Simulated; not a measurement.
# MoTe2 on MoS2: bands of a van der Waals stack, part 2 of 5

Wanted: the spectral function of MoTe2 on MoS2 in each sheet's zone. Spin–orbit coupling is left out of the bands unless a step names it.

DFT, r2SCAN, plane-wave PAW, default files, scalar-relativistic (the session's first sound run).

So far, gap on the k-mesh (eV): step 2 (relaxing the atoms) 1.01.

## 3. Effective bands

The supercell folds the bands of 3 small cells together. Projecting each state on the small cell's wave vectors undoes that and gives the initial-state part of what angle-resolved photoemission maps, without matrix elements.

Contents of input.yaml:

```yaml
crystal:
  lattice:
    - [6.2432520603, 0.0, 0.0]
    - [-3.1216260302, 5.4068148865, 0.0]
    - [0.0, 0.0, 23.8111240139]
  atoms:
    - { symbol: Te, position: [0.3340205016, 0.3340454928, 0.714442009] }
    - { symbol: Te, position: [0.6659545072, -2.49912e-05, 0.714442009] }
    - { symbol: Te, position: [2.49912e-05, 0.6659794984, 0.714442009] }
    - { symbol: Mo, position: [0.0, 0.0, 0.6404401525] }
    - { symbol: Mo, position: [0.3333333333, 0.6666666667, 0.6398810567] }
    - { symbol: Mo, position: [0.6666666667, 0.3333333333, 0.6399112744] }
    - { symbol: Te, position: [0.3314832683, 0.3313625176, 0.5657158598] }
    - { symbol: Te, position: [0.6686374824, 0.0001207507, 0.5657158598] }
    - { symbol: Te, position: [-0.0001207507, 0.6685167317, 0.5657158598] }
    - { symbol: S, position: [0.0, 0.0, 0.4180113244] }
    - { symbol: S, position: [-5.21889e-05, 0.4986196351, 0.4175741951] }
    - { symbol: S, position: [0.498671824, 5.21889e-05, 0.4175741951] }
    - { symbol: S, position: [0.5013803649, 0.501328176, 0.4175741951] }
    - { symbol: Mo, position: [0.3332261266, 0.1672324962, 0.3517206901] }
    - { symbol: Mo, position: [0.3333333333, 0.6666666667, 0.3516345621] }
    - { symbol: Mo, position: [0.8327675038, 0.1659936304, 0.3517206901] }
    - { symbol: Mo, position: [0.8340063696, 0.6667738734, 0.3517206901] }
    - { symbol: S, position: [0.0, 0.0, 0.2858182536] }
    - { symbol: S, position: [-0.0001040685, 0.4994026675, 0.2857324261] }
    - { symbol: S, position: [0.499506736, 0.0001040685, 0.2857324261] }
    - { symbol: S, position: [0.5005973325, 0.500493264, 0.2857324261] }
kpoints:
  mp_grid: { grid: [6, 6, 1] }
scf:
  occupations: { method: fermi_dirac, width: 0.02 }
  n_extra_bands: 24
hamiltonian:
  xc: r2scan
  pseudopotentials: { kind: paw }
output:
  forces: true
  write_potential: true
  volumetric_format: []
  dos:
    projected:
      site_lists:
        upper: [0, 1, 2, 3, 4, 5, 6, 7, 8]
        lower: [9, 10, 11, 12, 13, 14, 15, 16, 17, 18, 19, 20]
    de: 0.05
    e_range: [-30, 12]
    method: { smearing: { sigma: 0.12, scheme: gaussian } }
  eigenstates:
    kpoints:
      - [0.0, 0.0, 0.0]
      - [-0.0625, 0.0, 0.0]
      - [-0.125, 0.0, 0.0]
      - [-0.1875, 0.0, 0.0]
      - [-0.25, 0.0, 0.0]
      - [-0.3125, 0.0, 0.0]
      # [... 29 more points ...]
      - [0.0, -0.125, 0.0]
      - [0.0, -0.0625, 0.0]
    e_range: [-6.0, 4.0]
    unfold:
      supercell_matrix: [[2, 1, 0], [-1, 1, 0], [0, 0, 1]]
      layers: { axis: 3, edges: [0.001752, 0.491867, 0.998421] }
efield:
  axis: 3
  dipole_correction: true
```

The run is started by

```sh
dft run input.yaml --threads 4 --pin off --max-ram 14336MiB --backend cpu --events-out ev --progress --plain --runs-dir out
```

Numbers of over 12 decimals in the logs are rounded to 6 here.

The log of the run:

```text
[...]
Crystal: 21 atoms, lattice volume = 803.771 Å³
Basis set: ecut = 500 eV, 20367 PW (Γ), exchange–correlation on 192×192×720 points (64 copies of the dense FFT grid, shifted against one another)
Bands: 145, of which v1, the nominal top of the filled ones, is band 121 counted from 1 (120 counted from 0)
Symmetry: 3 space group operations
[...]
k-points: 8 of 36 (time reversal used)
[...]
SCF iter   1: F=—  HF=-84002.364710 eV  |F-HF|=—  |Δ(HF+E_count)|=         —  Δρ=6.59e-3  dr2=6.86e-1  dr2_τ=2.67e-1  ethr=1.77e-3  p=0.151 e·Å  D=3.40e-2 V/Å  ΔV_dip=-0.81 eV  dr2_dipole=7.99e-2  V_vac-E_F(+/−)=4.34/5.15 eV  ⟨swp⟩=8.0  Hψ=5024  notcnv=0  defer=3
[...]
SCF iter  15: F=-84002.616422 eV  HF=-84002.616422 eV  |F-HF|=7.09e-9  |Δ(HF+E_count)|=  3.93e-10  Δρ=1.06e-6  dr2=2.15e-8  dr2_τ=1.79e-9  ethr=4.13e-11  p=0.020 e·Å  D=4.51e-3 V/Å  ΔV_dip=-0.11 eV  dr2_dipole=2.27e-10  V_vac-E_F(+/−)=4.61/4.72 eV  ⟨swp⟩=9.0  Hψ=6931  notcnv=0
SCF 1 converged in 15 iterations: F = -84002.616422 eV  dr2 = 2.15e-8
[...]
NSCF: frozen V_eff on 37 k-points
[...]
SCF converged after 15 iterations
Free energy (F): -84002.616422 eV
[...]
Internal energy: -84002.616422 eV  (E = F + TS)
E sigma→0 (E₀):  -84002.616422 eV
Fermi energy:    4.491194 eV
Dipole field:    D = 0.004502 V/Å  (p = 0.019996 e·Å, saw-weighted, corrected)
Work function:   Φ+ = 4.6115 eV   Φ− = 4.7187 eV
[...]
--- Forces (eV/Å), atoms counted from 1 ---
  atom   1  Te    -0.00071700    -0.00108864     0.04755563
  atom   2  Te     0.00130129    -0.00007662     0.04755563
  atom   3  Te    -0.00058429     0.00116526     0.04755563
  atom   4  Mo     0.00000000     0.00000000     0.03451369
  atom   5  Mo     0.00000000     0.00000000     0.01931003
  atom   6  Mo     0.00000000    -0.00000000     0.01879926
  atom   7  Te    -0.00056616    -0.00080952     0.04779157
  atom   8  Te     0.00098414    -0.00008555     0.04779157
  atom   9  Te    -0.00041799     0.00089507     0.04779157
  atom  10  S     -0.00000000     0.00000000    -0.01976933
  atom  11  S      0.00298770    -0.00630042    -0.02090641
  atom  12  S     -0.00695018     0.00056279    -0.02090641
  atom  13  S      0.00396247     0.00573764    -0.02090641
  atom  14  Mo    -0.00172134     0.00488255    -0.01715436
  atom  15  Mo    -0.00000000     0.00000000    -0.00978244
  atom  16  Mo    -0.00336775    -0.00393200    -0.01715436
  atom  17  Mo     0.00508909    -0.00095055    -0.01715436
  atom  18  S     -0.00000000    -0.00000000    -0.05893495
  atom  19  S     -0.00036165     0.00065424    -0.05204882
  atom  20  S      0.00074741    -0.00001392    -0.05204882
  atom  21  S     -0.00038576    -0.00064032    -0.05204882
  max |Σ_I F_I| component: 1.51e-4 eV/Å
--- Band table (eV; the first three rows and the last of 8) ---
  k-point 0: bands = [... 117 lower, 3.1136, 3.8915, 3.9817, 3.9817, 4.9962, 5.0064, 5.7152, 5.7152, ... 20 higher]
  k-point 1: bands = [... 117 lower, 3.3078, 3.7760, 3.8255, 3.8356, 5.2001, 5.2552, 5.6556, 5.6783, ... 20 higher]
  k-point 2: bands = [... 117 lower, 3.3769, 3.5101, 3.5669, 3.6759, 5.3810, 5.4057, 5.5391, 5.5689, ... 20 higher]
  k-point 7: bands = [... 117 lower, 3.0766, 3.0960, 3.1015, 3.1289, 5.1053, 5.1260, 5.1305, 5.1305, ... 20 higher]
```

Elapsed: 5.9 min, on 4 threads of Arm Neoverse V2, shared host; peak memory 6.6 GiB.

The column dr2 measures how far the density is from self-consistency, as an energy; F and HF (Harris–Foulkes) agree once it is small.

Numbers from this step:

- free energy: -84002.6164 eV
- zero of energy: valence-band maximum
- share of occupied states in no projected shell: 0.0109 of the occupied states in the window
- upper vacuum level less the lowest empty level (Kohn–Sham affinity): 4.106 eV

A(k,E), total over k along the path and E. Zero: valence-band maximum.

Ten even steps from '0' (0.36 eV⁻¹) to '9' (6.70 eV⁻¹), each cell a mean:
```
221000122356775422111222211122
111121112466556542122111132111
543333445543224555421223334445
777655566533333455544333345777
444666654321112234555555555444
122344432100000112334555543221
211000000000000000122111100112
000000000000000000000000000000
110000000000100000000000000011
111110011221112210000001111111
000112333222222233222333210000
001122222235554323454321211100
333322344555655555333333443333
332223334578997545443332233333
222233344455346532334333323222
334544554431112464212344444533
556664444322222235432222234555
454445433221112122342222333454
332233343221111222233221222233
322333433344444445543433333223
333333333221112233455566532333
122222212233333222335544433321
```
Columns: k along the path (Å⁻¹) from 0 to 2.75; rows upwards: E (eV) from -5.19 to 3.52.

A(k,E), top over k along the path and E. Zero: valence-band maximum.

Values in eV⁻¹, 12 rows by 16 columns, each cell a mean:
```
0.35 0.25 0.22 0.42 1.01 2.32 3.45 3.15 1.70 0.90 0.94 0.83 0.57 0.85 0.38 0.36
1.62 1.40 1.08 1.17 2.05 2.03 0.80 1.22 2.34 1.89 0.85 0.39 0.35 0.57 1.59 1.64
0.78 1.44 1.94 2.01 1.37 0.37 0.19 0.22 0.64 1.43 1.84 1.73 1.61 1.60 1.04 0.75
1.08 0.78 0.63 0.56 0.29 0.19 0.17 0.17 0.21 0.33 0.45 0.62 0.74 0.69 0.89 1.08
0.87 0.47 0.29 0.29 0.36 0.55 0.67 0.63 0.44 0.26 0.23 0.26 0.31 0.38 0.58 0.88
0.57 0.94 1.21 1.61 1.83 1.62 1.30 1.43 1.68 1.36 1.03 1.52 1.70 1.11 0.83 0.56
0.53 0.85 1.16 1.26 1.32 1.91 2.60 2.32 1.86 2.11 2.32 1.60 1.27 1.34 0.68 0.51
0.91 0.69 1.00 1.22 1.92 2.53 2.53 2.62 2.06 1.49 1.25 0.98 0.93 1.23 1.12 0.92
1.39 1.77 1.60 1.58 1.74 0.95 0.45 0.55 1.45 1.22 0.66 1.01 1.14 1.26 1.76 1.43
1.82 1.80 1.79 1.73 0.64 0.25 0.22 0.23 0.32 1.29 1.62 1.11 1.07 1.13 1.47 1.78
1.64 1.28 1.37 1.10 0.56 0.21 0.14 0.16 0.30 0.83 1.25 1.15 0.82 0.82 0.90 1.59
1.36 1.26 0.72 0.37 0.70 0.90 0.83 0.86 0.87 0.55 0.74 0.99 0.89 1.04 1.51 1.41
```
Columns: k along the path (Å⁻¹) from 0 to 2.75; rows upwards: E (eV) from -5.19 to 3.52.

A(k,E), bottom over k along the path and E. Zero: valence-band maximum.

Ten even steps from '_' (0.15 eV⁻¹) to '@' (3.54 eV⁻¹), each cell a mean:
```
------......::::::::====--====--..__..__..::--::::....------
....::----::::::--==::......::====::....::::::::--==--::....
++++======++**++++--::::::::::--==++--::::--++++++======++++
%%@@%%##**++++======++++++++++======++****++++++++++**%%@@%%
******##**++++++++++==------==========++++++++++****##******
....::::--======--::..______....--========++++++++==--::....
____________..____________________..::----::......__________
____________________________________________________________
____________________________________________________________
____________________________________________________________
______________________......________________________________
..................::::::::::::::::::..........__............
==------------========++++++======--::::::::::------------==
==----::::::------==++##@@%%++======++++++==--------------==
--==--::::::--======++++--==**++----------==------------==--
--==++++++++++++--==++::::::--++**++--::::--++++++======----
====++**##++----==**----====--==========----::::--++++======
======------====++----------------::::::::..::::::::--======
::::::::::--==**++++==--------======::::::::::::::::----::::
......::----====++**%%%%@@@@%%%%%%%%##++============--::....
____....--++**++==--::::::::::----==**####%%%%%%##==::..____
::::----====----------::::::--------++####********==----::::
```
Columns: k along the path (Å⁻¹) from 0 to 2.75; rows upwards: E (eV) from -5.19 to 3.52.

Peaks of A(k,E) at the labelled points: for each region the eleven nearest the zero at most, each over 6 % of that point's highest, and the highest may be left out; weight and spread sum the levels within three half widths or 0.3 eV, so near peaks share levels. Peaks of the spectral function, the first 40 of 71 rows:

```
point  weight on  E (eV)  A (1/eV)  weight near the peak  rms spread of levels (eV)
    K      total   -4.49     3.505                 2.268                      0.113
    K      total   -3.55     3.136                 3.374                       0.27
    K      total   -2.93     4.255                 4.286                       0.31
    K      total   -2.39     2.465                 3.182                      0.376
    K      total   -1.75     3.236                 2.564                      0.141
    K      total   -0.01     1.889                 1.027                      0.015
    K      total    1.03     2.038                     1                      0.005
    K      total    1.77     3.134                 4.011                      0.219
    K      total    2.23     5.445                 5.863                      0.283
    K      total    3.35     1.961                 1.026                      0.028
    K        top   -4.51       3.1                 1.981                       0.06
    K        top   -3.85     2.068                 2.065                      0.418
    K        top   -2.93     2.472                  2.02                      0.171
    K        top   -1.77     1.415                 0.979                      0.131
    K        top    0.01     1.712                 0.997                      0.002
    K        top    1.03     1.741                 0.999                      0.005
    K        top    2.17     1.762                  1.95                      0.218
    K        top    2.57     1.871                 1.952                      0.219
    K     bottom   -4.21     0.724                 0.294                      0.101
    K     bottom   -3.55     1.919                 1.634                      0.198
    K     bottom   -3.17     1.814                 2.221                      0.277
    K     bottom   -2.39     1.924                 1.909                       0.38
    K     bottom   -1.57      2.02                 1.585                      0.141
    K     bottom    1.75     2.551                 2.994                      0.239
    K     bottom    2.25     3.722                 3.913                      0.276
    K     bottom    3.35     1.636                 0.923                      0.026
    Γ      total   -4.23     4.248                 2.482                      0.027
    Γ      total   -3.07     2.216                 1.518                      0.209
    Γ      total   -1.83     7.933                 6.017                      0.163
    Γ      total   -1.05     4.712                 4.258                       0.27
    Γ      total   -0.09     1.928                 0.947                      0.003
    Γ      total    2.23     2.833                 2.274                      0.241
    Γ      total    3.35     5.754                 4.948                      0.156
    Γ        top   -5.09     1.545                 0.951                      0.012
    Γ        top   -3.05      0.38                 0.132                      0.026
    Γ        top   -1.87       3.7                 2.609                      0.134
    Γ        top   -1.05     3.879                 3.003                      0.227
    Γ        top   -0.09     1.632                 0.868                      0.002
    Γ        top    3.09     4.129                 3.973                      0.161
    Γ        top    3.33     4.115                 3.972                      0.161
```

The DOS has structure finer than the step of the table below, so its rows give means over 1 eV, whole bins alone (the curve runs from -17.7 to 3.23 eV). Peaks (eV: height): total -4.3: 27.3, -1.6: 25.8, 1.7: 30.9, 2.3: 27.2; Mo 4d -4.3: 8.56, -2.6: 8.04, -1.6: 12.1, 1.7: 20.4; S 3p -6.3: 10.4, -5.0: 10.7, -4.3: 11.5, -2.7: 8.92; Te 5p -4.6: 7.63, -3.5: 9.41, -2.9: 6.16, -1.6: 9.57; Te 5s -12.6: 1.52, -11.7: 5.40, -11.1: 8.18, -3.5: 1.26.

* holds the states left over by the projection beside any projected weight of its own. DOS against E, zero at the valence-band maximum; means over each step; 7 of 9 lines; values in states/eV/cell:

```
E (eV)  total    Mo 4d     S 3p    Te 5p    Te 5s   Mo 5s   Mo 5p*
   -17      0        0        0        0        0       0        0
   -16  0.648  0.00374   0.0137   3.9e-4   1.6e-4   0.263  0.00200
   -15   2.41   0.0611   0.0964  0.00171   7.2e-4   0.626   0.0252
   -14   11.4     1.43    0.307  0.00781  0.00405   0.350    0.121
   -13   2.32    0.257   0.0217   0.0237    0.515   0.291   0.0126
   -12   3.16   0.0850  0.00451    0.154     2.45   0.447   0.0228
   -11   7.59    0.744  0.00896    0.248     6.38   0.160   0.0501
   -10  0.416   0.0645   4.1e-4  0.00220    0.348  7.7e-6   5.6e-4
    -9      0        0        0        0        0       0        0
    -8      0        0        0        0        0       0        0
    -7   4.35     1.26     2.68   0.0158  0.00140   0.205   0.0711
    -6   8.30     2.58     5.15    0.103  0.00352   0.149    0.142
    -5   14.9     3.71     5.97     3.55    0.134   0.628    0.258
    -4   16.1     5.13     5.69     4.38    0.253   0.186    0.252
    -3   19.8     5.88     7.39     5.35    0.358   0.222    0.362
    -2   17.2     6.87     5.38     4.27    0.124   0.103    0.347
    -1   13.8     6.58     1.28     5.32    0.170  0.0789    0.287
     0   3.53     2.43   0.0500    0.913   0.0351  0.0289   0.0648
     1   6.77     4.50     1.32    0.568   0.0277   0.110    0.200
     2   25.8     15.5     5.01     3.56    0.219   0.300    0.895
```

Sums over each group's atoms; a table of it gives point samples, which can step over narrow peaks. DOS of the group against E, zero at the valence-band maximum; 7 of 9 lines; values in states/eV:

```
E (eV)  lower: S 3p  upper: Te 5p  lower: Mo 4d  upper: Mo 4d  upper: Te 5s  upper: Mo 5s  lower: S 3s
   -17            0             0             0             0             0             0            0
   -16      0.00298        1.1e-4        5.9e-4             0        4.7e-5        1.7e-5        0.104
   -15        0.104       0.00156        0.0539        3.0e-5        5.9e-4        1.5e-4         1.59
   -14        0.368       0.00828          1.18        2.7e-4       0.00403        7.3e-4         8.44
   -13       6.8e-4        0.0105        7.9e-5       0.00196         0.382         0.236      0.00116
   -12      0.00303         0.120        2.7e-4        0.0459          1.74         0.446      0.00152
   -11       0.0109         0.338       0.00111         0.838          7.97         0.174      0.00239
   -10            0             0             0             0        1.2e-5             0            0
    -9            0             0             0             0             0             0            0
    -8            0             0             0             0             0             0            0
    -7         2.52        0.0100         0.872       0.00108       0.00108        5.6e-4        0.136
    -6         3.67        0.0154          1.42       0.00247        6.4e-4        5.1e-4        0.172
    -5         9.74          3.38          3.95         0.880         0.151         0.393         1.21
    -4         4.82          1.31          2.96         0.548        0.0521        0.0230       0.0811
    -3         8.10          5.24          3.70          2.32         0.160        0.0562        0.390
    -2         5.53          2.45          1.83          2.68        0.0597        0.0297       0.0771
    -1        0.856          4.56          2.25          2.44         0.110        0.0578       0.0345
     0       0.0360         0.337        0.0351          1.36        0.0164        0.0114      0.00514
     1        0.382         0.115         0.631         0.665       0.00628        0.0408       0.0136
     2         5.48          2.87          9.64          4.55         0.178        0.0861        0.393
     3         2.16          2.14          2.70          1.43         0.109       0.00669        0.266
```

This run's widths, added to any smearing of the DOS itself: Gaussian 0.2 eV, Lorentzian 0.1 eV plus 0.05 an eV of depth. Intensity against binding energy, zero at the valence-band maximum; values in % of the maximum within 13 eV:

```
binding energy (eV)  21.2 eV  40.8 eV  1486.7 eV  5950 eV
                 -1     1.46     1.49       1.51     1.29
                  0     21.5     29.9       17.7     10.5
                  1     60.7     57.4       60.3     53.0
                  2     62.2     58.1       59.5     43.4
                  3     67.0     50.6       70.4     61.1
                  4     46.6     31.2       50.1     41.7
                  5     44.0     25.7       52.1     46.9
                  6     17.0     6.50       19.4     11.2
                  7     8.61     3.17       10.5     6.78
                  8     1.51    0.979       2.84     3.53
                  9    0.936     1.01       3.37     5.77
                 10     1.71     3.02       10.4     20.9
                 11     5.42     11.9       47.0     99.4
                 12        -     4.14       24.8     51.7
                 13        -     2.41       21.1     33.2
                 14        -     3.77       42.6     56.6
                 15        -     1.19       14.8     20.9
                 16        -    0.472       5.26     7.76
                 17        -    0.232       1.90     2.81
```

(Part 2 of 5 ends here.)

[Logs are printed without paths, hosts, clocks, repeated set-up lines and the standing remarks that a program may print on its own settings, such as how far it seeks lower states.]

[Hosts, paths, dates, database ids (printed as entryN), source tags and the programs' standing remarks are cut or masked in the printed files.]

[Maps of the electrostatic potential energy from the program leave out the sawtooth potential of an applied field or a dipole correction, so their vacuum need not be flat; work functions include it.]
